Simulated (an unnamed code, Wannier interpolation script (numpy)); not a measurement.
# honeycomb sheet of Sn: intrinsic spin Hall effect

Aim: the intrinsic spin Hall conductivity of honeycomb sheet of Sn and its change with filling.

Calculated with the unnamed code; PBE, plane waves, spinors with spin–orbit coupling; Wannier interpolation.

## 1. The structure

The cell holds 2 atoms: 2 Sn. Its edges and angles: a = 4.660 Å, b = 4.660 Å, c = 13.700 Å, α = 90.0°, β = 90.0°, γ = 120.0°. own sheet built from covalent radii, 13 A of vacuum; start for a relaxation. Vacuum lies along c.

 

## 2. Coarse relaxation

The built sheet is only a guess, so atoms and in-plane cell are relaxed first, cheaply: no spin–orbit coupling and a coarse mesh. The height of the cell is held.

Input file input.yaml:

```yaml
crystal:
  lattice:
    - [4.659957, 0.0, 0.0]
    - [-2.329979, 4.035641, 0.0]
    - [0.0, 0.0, 13.7]
  atoms:
    - { symbol: Sn, position: [0.33333333, 0.66666667, 0.52554745] }
    - { symbol: Sn, position: [0.66666667, 0.33333333, 0.47445255] }
kpoints:
  mp_grid: { grid: [4, 4, 1] }
scf:
  occupations: { method: fermi_dirac, width: 0.05 }
  max_iter: 100
  lower_state_search: "off"
hamiltonian:
  xc: pbe
  pseudopotentials: { kind: paw, paw: { folder: soft_1 } }
relax:
  adjacent_minimum: "off"
  f_tol: 0.05
  max_steps: 40
  cell: { fix: [c, alpha, beta] }
```

Command:

```bash
$ dft run input.yaml --threads 4 --pin off --max-ram 10240MiB --backend cpu --events-out ev --progress --plain --runs-dir out
```

Numbers of over 12 decimals in the logs are rounded to 6 here.

Output:

```text
Engine: dft, aarch64-unknown-linux-gnu
Pseudopotentials: kind: paw
Pseudopotential: Sn, paw, valence charge 14, recommended cutoff 420 eV (normal), soft_1/Sn.paw
Functional definition: PBE
  parameter kappa = 0.804
  parameter beta = 0.066725
  exchange = pbe_x(kappa = kappa, mu = beta*pi^2/3)
  correlation = pbe_c(beta = beta)
Crystal: 2 atoms, lattice volume = 257.641 Å³
[...]
--- Relaxed structure (5 steps of the walk, 4 accepted, 1 SCFs on fresh bases) ---
  F+E_penalty+E_count = -12047.62798874 eV   max|allowed force component| = 1.043e-3 eV/Å   (the final SCF, on the basis selected at the relaxed cell)
  cell:  # Å, volume = 260.5583 Å³
    - [4.686265, 2.9030486409201924e-7, 0]
    - [-2.343133, 4.058424, 0]
    - [0, 0, 13.7]
  atoms:
    - { symbol: Sn, position: [0.333333, 0.666667, 0.531080] }
    - { symbol: Sn, position: [0.666667, 0.333333, 0.468920] }
[key lines of the parts left out:]
SCF converged after 5 iterations
Free energy (F): -12047.627989 eV
Fermi energy:    -1.104658 eV
P = ⅓ Tr σ = 0.0078 GPa (0.078 kbar)
```

Elapsed: 2.4 s, on 4 threads of Arm Neoverse V1, shared host; peak memory 0.42 GiB.

The steps of the relaxation:

```
step  energy less that of the first step (eV)  largest force component (eV/Å)  pressure (GPa)  volume (Å³)
   1                                   0.0000                          0.4472            0.38       257.64
   2                                   0.0388                          0.6626           -0.31       257.18
   3                                  -0.0196                          0.0058            0.43       250.12
   4                                  -0.0388                          0.0405            0.10       258.69
   5                                  -0.0398                          0.0011            0.01       260.56
  6*                                  -0.0398                          0.0010            0.01       260.56
```

Relaxation steps marked * repeat the geometry before them on a plane-wave basis chosen anew for their cell, so energy and pressure can jump there. Relaxation step 2 was tried and not accepted.

Forces are held to the 12 operations that the run works with; a distortion that breaks them can't arise in this run.

```
cell as run  before  after  change
      a (Å)   4.660  4.686  +0.6 %
      b (Å)   4.660  4.686  +0.6 %
```

The atoms that moved most (Å, along periodic axes as changes of fractional coordinates times the final cell, across vacuum about the mean position):

```
atom     dx     dy      dz  length
 Sn1  0.000  0.000   0.076   0.076
 Sn2  0.000  0.000  -0.076   0.076
```

The relaxed structure:

```cif
data_structure
_symmetry_space_group_name_H-M 'P 1'
_symmetry_Int_Tables_number 1
_cell_length_a 4.6863
_cell_length_b 4.6863
_cell_length_c 13.7000
_cell_angle_alpha 90.000
_cell_angle_beta 90.000
_cell_angle_gamma 120.000
_cell_volume 260.56
loop_
_atom_site_label
_atom_site_type_symbol
_atom_site_fract_x
_atom_site_fract_y
_atom_site_fract_z
_atom_site_occupancy
Sn1 Sn 0.33333 0.66667 0.53108 1
Sn2 Sn 0.66667 0.33333 0.46892 1
```

## 3. Relaxation

A finer mesh and a tighter force limit carry the relaxation on; a new start also renews the basis for the changed cell.

input.yaml, the sections that differ from step 2:

```yaml
crystal:
  lattice:
    - [4.6862649347, 2.903e-07, 0.0]
    - [-2.3431327187, 4.0584243371, 0.0]
    - [0.0, 0.0, 13.7]
  atoms:
    - { symbol: Sn, position: [0.3333333333, 0.6666666667, 0.5310798318] }
    - { symbol: Sn, position: [0.6666666667, 0.3333333333, 0.4689201682] }
kpoints:
  mp_grid: { grid: [6, 6, 1] }
relax:
  adjacent_minimum: "off"
  f_tol: 0.01
  max_steps: 60
  cell: { fix: [c, alpha, beta] }
# scf, hamiltonian: as in step 2
```

Output:

```text
[...]
Crystal: 2 atoms, lattice volume = 260.558 Å³
Basis set: ecut = 420 eV, 5091 PW (Γ), exchange–correlation on 64×64×192 points (8 copies of the dense FFT grid, shifted against one another)
Bands: 18, of which v1, the nominal top of the filled ones, is band 14 counted from 1 (13 counted from 0)
Symmetry: 12 space group operations
[...]
k-points: 7 of 36
[...]
0.000000      -0.012398       0.000000
       -0.000000       0.000000       0.001193
  P = ⅓ Tr σ = -0.0079 GPa (-0.079 kbar)
--- Relaxed structure (2 steps of the walk, 2 accepted, 1 SCFs on fresh bases) ---
[...]
cell:  # Å, volume = 259.8274 Å³
    - [4.679688, 2.898596040690245e-7, 0]
    - [-2.339844, 4.052728, 0]
    - [0, 0, 13.7]
  atoms:
    - { symbol: Sn, position: [0.333333, 0.666667, 0.531080] }
    - { symbol: Sn, position: [0.666667, 0.333333, 0.468920] }
[key lines of the parts left out:]
SCF converged after 5 iterations
Free energy (F): -12047.674401 eV
Fermi energy:    -1.127812 eV
```

It took 1.7 s on 4 threads; peak memory 0.45 GiB; 5.8 s of CPU time.

Step by step:

```
step  energy less that of the first step (eV)  largest force component (eV/Å)  pressure (GPa)  volume (Å³)
   1                                   0.0000                          0.0071           -0.04       260.56
   2                                  -0.0002                          0.0017           -0.01       259.83
  3*                                  -0.0002                          0.0017           -0.01       259.83
```

Relaxation steps marked * repeat the geometry before them on a plane-wave basis chosen anew for their cell, so energy and pressure can jump there.

Forces are held to the 12 operations that the run works with; a distortion that breaks them can't arise in this run.

```
cell as run  before  after  change
      a (Å)   4.686  4.680  -0.1 %
      b (Å)   4.686  4.680  -0.1 %
```

The relaxed structure:

```
Sn
1.0
     4.67969    0.00000    0.00000
    -2.33984    4.05273    0.00000
     0.00000    0.00000   13.70000
Sn
2
Direct
  0.33333 0.66667 0.53108
  0.66667 0.33333 0.46892
```

## 4. The state with spin–orbit coupling

A spin Hall current needs spin–orbit coupling here, so the states are spinors from the start. The run fixes the density and the energy scale for the windows of the Wannier step. A path through the zone is solved too, as a test for the model.

Input file input.yaml:

```yaml
crystal:
  lattice:
    - [4.6796878187, 2.899e-07, 0.0]
    - [-2.3398441604, 4.0527283879, 0.0]
    - [0.0, 0.0, 13.7]
  atoms:
    - { symbol: Sn, position: [0.3333333333, 0.6666666667, 0.5310800743] }
    - { symbol: Sn, position: [0.6666666667, 0.3333333333, 0.4689199257] }
kpoints:
  mp_grid: { grid: [5, 5, 1] }
  band_path:
    path:
      - [0.0, 0.0, 0.0]
      - [0.5, 0.0, 0.0]
      - [0.3333333333, 0.3333333333, 0.0]
      - [0.0, 0.0, 0.0]
    npoints: 15
scf:
  occupations: { method: fermi_dirac, width: 0.05 }
  n_extra_bands: 10
  max_iter: 120
  lower_state_search: "off"
hamiltonian:
  xc: pbe
  pseudopotentials: { kind: paw_fr, paw: { folder: soft_1 } }
magnetization:
  noncollinear: true
  spin_orbit: true
output:
  write_bands: true
  eigenvalues: true
checkpoint:
  write: ck
```

Output:

```text
[...]
non-collinear run that drives no moment, with spin-orbit: no starting moment large enough to seed its density (crystal.atoms[].spin), no starting occupations that ask for one, no magnetisation constraint and no magnetic field, so the semilocal B_xc is pinned to zero
Crystal: 2 atoms, lattice volume = 259.827 Å³
Basis set: ecut = 420 eV, 5091 PW (Γ)
Bands: 38, of which v1, the nominal top of the filled ones, is band 28 counted from 1 (27 counted from 0)
Symmetry: 12 space group operations + 12 with time reversal
[...]
k-points: 5 of 25
Projection manifold: j_resolved (fully-relativistic pseudo-atomic orbitals)
[...]
SCF iter   1: F=—  HF=-12052.066739 eV  |F-HF|=—  |Δ(HF+E_count)|=         —  Δρ=1.02e-2  dr2=4.14e-1  dr2_m=0.00e0 (ungated)  ethr=1.44e-3  |M|=0.00e0 ∫|m|=0.00e0 μB  |m|>n=0.0e0 m-floor=0.0e0 τ_xc=0.0e0  β_m=0.30  ⟨swp⟩=1.8  Hψ=707  notcnv=0
[...]
spin=Noncollinear: Resta preconditioning applied to the charge; magnetization (m_x, m_y, m_z) channels mix plain (no charge-response kernel on spin).
SCF iter   2: F=—  HF=-12052.008165 eV  |F-HF|=—  |Δ(HF+E_count)|=   5.86e-2  Δρ=7.25e-3  dr2=1.98e-1  dr2_m=0.00e0 (ungated)  ethr=1.44e-3  |M|=0.00e0 ∫|m|=0.00e0 μB  |m|>n=0.0e0 m-floor=0.0e0 τ_xc=0.0e0  β_m=0.64  ⟨swp⟩=2.2  Hψ=108  notcnv=0
[...]
SCF iter   7: F=-12051.966392 eV  HF=-12051.966392 eV  |F-HF|=1.97e-8  |Δ(HF+E_count)|=   5.18e-7  Δρ=3.53e-6  dr2=4.04e-8  dr2_m=0.00e0 (ungated)  ethr=3.57e-10  |M|=0.00e0 ∫|m|=0.00e0 μB  |m|>n=0.0e0 m-floor=0.0e0 τ_xc=0.0e0  ⟨swp⟩=9.6  Hψ=399  notcnv=0
SCF 1 converged in 7 iterations: F = -12051.966392 eV  dr2 = 4.04e-8
[...]
NSCF: frozen V_eff on 46 k-points
SCF converged after 7 iterations
Magnetization: |M| = 0.0000 μB,  M = (+0.0000, +0.0000, +0.0000) μB
Absolute magnetization: 0.0000 μB (∫|m|)
  site 0: m = (+0.0000, +0.0000, +0.0000) μB, |m| = 0.0000 μB  (R = 1.17 Å)
  site 1: m = (+0.0000, +0.0000, +0.0000) μB, |m| = 0.0000 μB  (R = 1.17 Å)
Free energy (F): -12051.966392 eV
[...]
Internal energy: -12051.964020 eV  (E = F + TS)
E sigma→0 (E₀):  -12051.965206 eV
Entropy (-TS):   -0.002371 eV (-1.186 meV/atom)
Fermi energy:    -1.026676 eV
[...]
--- Band table (eV; the first three rows and the last of 5) ---
  k-point 0: bands = [... 24 lower, -1.6094, -1.6094, -1.1507, -1.1507, -0.8954, -0.8954, 0.9328, 0.9328, ... 6 higher]
  k-point 1: bands = [... 24 lower, -2.6613, -2.6613, -1.9099, -1.9099, 0.4022, 0.4022, 0.8939, 0.8939, ... 6 higher]
  k-point 2: bands = [... 24 lower, -2.5288, -2.5288, -2.2572, -2.2572, -0.3061, -0.3061, 0.5113, 0.5113, ... 6 higher]
  k-point 4: bands = [... 24 lower, -3.5560, -3.5560, -1.5985, -1.5985, -0.7061, -0.7061, 2.0737, 2.0737, ... 6 higher]
```

Elapsed: 15 s, on 4 threads; peak memory 0.93 GiB; 58 s of CPU time.

This step gave:

- Fermi energy: -1.027 eV
- gap, the smaller of mesh and path: 0.062 eV

The run, held to time reversal, converged; its Fermi energy lies at -1.03 eV on this program's zero.

## 5. Topological invariants

The run restarts from the converged density, follows the filled states over planes of the zone, and reads parities where the symmetry of the state allows it.

input.yaml, the sections that differ from step 4:

```yaml
kpoints:
  mp_grid: { grid: [5, 5, 1] }
checkpoint:
  read: ck
output:
  topological_invariants: true
# crystal, scf, hamiltonian, magnetization: as in step 4
```

Output:

```text
[...]
Crystal: 2 atoms, lattice volume = 259.827 Å³
Basis set: ecut = 420 eV, 5091 PW (Γ)
Bands: 38, of which v1, the nominal top of the filled ones, is band 28 counted from 1 (27 counted from 0)
[... 1 set-up line left out ...]
[...]
k-points: 5 of 25
[...]
--- Topological invariants of the lowest 28 bands, as many as the electrons (of this functional, at the state reached) ---
  two sampled axes: the sheet's index is ν = 1
  bands 28 and 29 are separated throughout the plane, as estimated from the states at the SCF's k-points
  smallest direct gap kept (no minimum is searched for): 0.0786 eV, known to 5.1e-4 eV, at k = (0.3344, 0.3312, 0.0000) in reciprocal vectors
  plane       ν
  k3 = 0      1
[key lines of the parts left out:]
Converged-ψ floor refinement (derivative, response, wavefunction or occupation consumer): ⟨swp⟩=6.0  Hψ=844  notcnv=0
SCF converged after 3 iterations
Magnetization: |M| = 0.0000 μB,  M = (+0.0000, +0.0000, +0.0000) μB
Free energy (F): -12051.966392 eV
Fermi energy:    -1.026778 eV
```

It took 12 s on 4 threads; peak memory 1.1 GiB.

Planes of the zone:

```
normal   place  result
    b3  centre   ν = 1
```

Odd-parity filled bands at the time-reversal-invariant points:

```
              k  odd bands
(0.0, 0.0, 0.0)         12
(0.0, 0.5, 0.0)         14
(0.5, 0.0, 0.0)         14
(0.5, 0.5, 0.0)         14
```

The Z₂ index is 1: the filled bands are those of a quantum spin Hall system, with protected edge states across the direct gap.

## 6. Overlaps and projections

The dense sums are done on a tight-binding model made from this coarse mesh. The frozen window covers the Fermi energy, where the model has to be best; the outer window reaches high to give the trial orbitals states to project on.

Trial orbitals: Sn 5s and Sn 5p (16 spinor functions). The windows are counted from -1.12 eV, midway between the highest filled and the lowest empty state of the run before: outer to 10.4 eV above it, frozen to 3.0 eV.

Changes to input.yaml since step 5:

```diff
@@ -24,2 +24,6 @@
 output:
-  topological_invariants: true
+  wannier:
+    kmesh: [4, 4, 1]
+    projections: [{ species: Sn, l: s, shell: 5 }, { species: Sn, l: p, shell: 5 }]
+    seedname: w
+    disentanglement: { window: [-10.48, 9.29], frozen_window: [-10.48, 1.9] }
```

Output:

```text
[...]
Crystal: 2 atoms, lattice volume = 259.827 Å³
Basis set: ecut = 420 eV, 5091 PW (Γ)
Bands: 38, of which v1, the nominal top of the filled ones, is band 28 counted from 1 (27 counted from 0)
[... 1 set-up line left out ...]
[...]
k-points: 5 of 25
Projection manifold: j_resolved (fully-relativistic pseudo-atomic orbitals)
[...]
SCF iter   3: F=-12051.966392 eV  HF=-12051.966392 eV  |F-HF|=8.78e-9  |Δ(HF+E_count)|=   1.49e-8  Δρ=1.11e-6  dr2=4.06e-9  dr2_m=0.00e0 (ungated)  ethr=5.09e-11  |M|=0.00e0 ∫|m|=0.00e0 μB  |m|>n=0.0e0 m-floor=0.0e0 τ_xc=0.0e0  ⟨swp⟩=1.0  Hψ=231  notcnv=0
SCF 1 converged in 3 iterations: F = -12051.966392 eV  dr2 = 4.06e-9
[...]
the Wannier pass solved 7 of the 16 points of its mesh, and has the states at the others by symmetry: states obtained by the crystal's operations at points that were solved too leave a residual of 1.29e-13 eV (read by the count's bands and the next), within 1.11e-5 eV
[...]
SCF converged after 3 iterations
Magnetization: |M| = 0.0000 μB,  M = (+0.0000, +0.0000, +0.0000) μB
Absolute magnetization: 0.0000 μB (∫|m|)
  site 0: m = (+0.0000, +0.0000, +0.0000) μB, |m| = 0.0000 μB  (R = 1.17 Å)
  site 1: m = (+0.0000, +0.0000, +0.0000) μB, |m| = 0.0000 μB  (R = 1.17 Å)
Free energy (F): -12051.966392 eV
[...]
Internal energy: -12051.964021 eV  (E = F + TS)
E sigma→0 (E₀):  -12051.965206 eV
Entropy (-TS):   -0.002371 eV (-1.185 meV/atom)
Fermi energy:    -1.026778 eV
[...]
--- Band table (eV; the first three rows and the last of 5) ---
  k-point 0: bands = [... 24 lower, -1.6095, -1.6095, -1.1508, -1.1508, -0.8955, -0.8955, 0.9328, 0.9328, ... 6 higher]
  k-point 1: bands = [... 24 lower, -2.6613, -2.6613, -1.9100, -1.9100, 0.4021, 0.4021, 0.8939, 0.8939, ... 6 higher]
  k-point 2: bands = [... 24 lower, -2.5289, -2.5289, -2.2573, -2.2573, -0.3062, -0.3062, 0.5112, 0.5112, ... 6 higher]
  k-point 4: bands = [... 24 lower, -3.5561, -3.5561, -1.5986, -1.5986, -0.7061, -0.7061, 2.0737, 2.0737, ... 6 higher]
```

Run time: 24 s. Hardware: 4 threads; peak memory 0.94 GiB; 92 s of CPU time.

The run wrote the overlaps, projections and energies for the next step.

## 7. Berry-phase sums

The spin Berry curvature peaks sharply where spin–orbit coupling splits states near the Fermi energy, so the sum is repeated on finer meshes, and a temperature smooths the occupation step.

A script picks the subspace from the projections, lowers the spread by a short descent, and takes spin and orbital operators from the orthonormalised projections. Pairs of states closer than 0.02 eV are damped in the spin and orbital sums (the key broadening serves the optics alone). Meshes are rounded to multiples of the Wannier mesh, and the results are averaged over the point group, which imposes its zeros and equalities. The tops of the windows are set anew from the energies on the Wannier mesh. The cell holds 13.7 Å along the normal, vacuum included. Logs give S/cm of that cell; tables and results give the sheet's conductance, and components with a current or field along the normal have no meaning.

Input file berry.in:

```
seed = w
model = projections
fermi_energy = -1.11955
temperature = 300
threads = 4
meshes = 40 40 1  88 88 1  128 128 1
reduce_mesh = true
outer_window = -10.48 8.94
frozen_window = -10.48 1.91
subspace_iterations = 15
spread_steps = 150
start = atomic
broadening = 0.05
bands_file = bands.tsv
path = 0 0 0  0.5 0 0  0.33333333 0.33333333 0  0 0 0
check_window = 1.53
```

Command:

```bash
$ python berry.py berry.in
```

Output:

```text
Wannier interpolation of Berry-phase quantities

 bands 62, functions 16, k-points 16 (4 4 1), neighbours 8
 states in the outer window: 38 to 40; frozen: 10 to 12
 subspace: Omega_I = 31.2037 A^2 after 15 iterations; least singular value of the projections 4.27e-01; spread descent 42 steps; share on the trial orbitals 0.9849
 total spread 38.6498 A^2
   n      centre (A)                     spread (A^2)
   1    0.0000    2.7717    6.6079     2.2896
   2    0.0000    2.7717    6.6079     2.2896
   3    2.3398    1.2810    7.0921     2.2896
   4    2.3398    1.2810    7.0921     2.2896
   5    0.0001    3.2473    7.8521     2.2427
   6    0.0001    3.2473    7.8521     2.2427
[...]
sums are averaged over 24 operations of the point group (12 with time reversal)

 bands on the path within 1.53 eV of the Fermi level: miss against the run's own, r.m.s. 52.4 meV, largest 204 meV (436 levels)
 model ready after 1 s

 anomalous Hall conductivity at the Fermi level (S/cm)
   mesh            T = 0: yz          zx          xy    |  T: yz          zx          xy       seconds   points summed
   40   40    1          0.0         0.0         0.0  |         0.0         0.0         0.0       0.3      1600
   88   88    1          0.0         0.0         0.0  |         0.0         0.0         0.0       0.2       832
  128  128    1          0.0         0.0         0.0  |         0.0         0.0         0.0       0.3      1632
 mesh 40 40 1: spin Hall z:xy x:yz y:zx     223.4       3.1      12.6; orbital    -450.0     307.1     200.4; Nernst   0.000   0.000   0.000
 mesh 88 88 1: spin Hall z:xy x:yz y:zx     122.8       3.3       8.9; orbital    -468.7     303.8     194.6; Nernst   0.000   0.000   0.000
 mesh 128 128 1: spin Hall z:xy x:yz y:zx     119.5       3.3       8.8; orbital    -468.8     303.8     194.6; Nernst   0.000   0.000   0.000
 largest part removed by the averaging on the shifted mesh 40 40 1 (noise of model and mesh): ahc 0, shc 4, ohc 67

 at the Fermi level, T = 300 K: states below 8.000, density of states 0.030 /eV a cell
[...]
plasma energies xx yy zz (eV):    0.294    0.294    0.000
[...]
spin Hall conductivity ((hbar/e) S/cm); rows current, columns field
   x         4.8        0.0        0.0
             0.0       -4.8        3.3
             0.0       -8.8        0.0
   y         0.0       -4.8       -3.3
            -4.8        0.0        0.0
             8.8        0.0        0.0
   z         0.0      119.5        0.0
          -119.5        0.0        0.0
             0.0        0.0        0.0
 orbital (atom-centred) Hall conductivity ((hbar/e) S/cm); rows current, columns field
   x       363.4        0.0        0.0
             0.0     -363.4      303.8
             0.0     -194.6        0.0
   y         0.0     -363.4     -303.8
          -363.4        0.0        0.0
           194.6        0.0        0.0
   z         0.0     -468.8        0.0
           468.8        0.0        0.0
             0.0        0.0        0.0
[...]
done after 1 s
```

Elapsed: 1.9 s, on 4 threads; peak memory 0.1 GiB.

The model misses the run's bands near the Fermi energy by more than 50 meV r.m.s. or 400 meV, so its sums are not taken as properties.

This step gave:

```
least singular value of the projections            : 0.4266
miss along the path near the Fermi energy, r.m.s.  : 0.05240 eV
miss along the path near the Fermi energy, largest : 0.2035 eV
```

## 8. What came out

| Item | Value |
| --- | --- |
| Hall conductivities | none obtained |

In words: No Hall value is taken from this chain: the model missed its limits, as told above.

[Logs and program files are shortened in this print: banners, set-up blocks, solver, clock and traceback lines can be left out without a mark of their own.]

[Logs are printed without paths, hosts, clocks, repeated set-up lines and the standing remarks that a program may print on its own settings, such as how far it seeks lower states.]

[Hosts, paths, dates, database ids (printed as entryN), source tags and the programs' standing remarks are cut or masked in the printed files.]

[Where a cell is said to come from a database of computed structures, the database is the Materials Project.]

[Lattice constants of own cells that a recipe calls measured were typed without a cited source.]
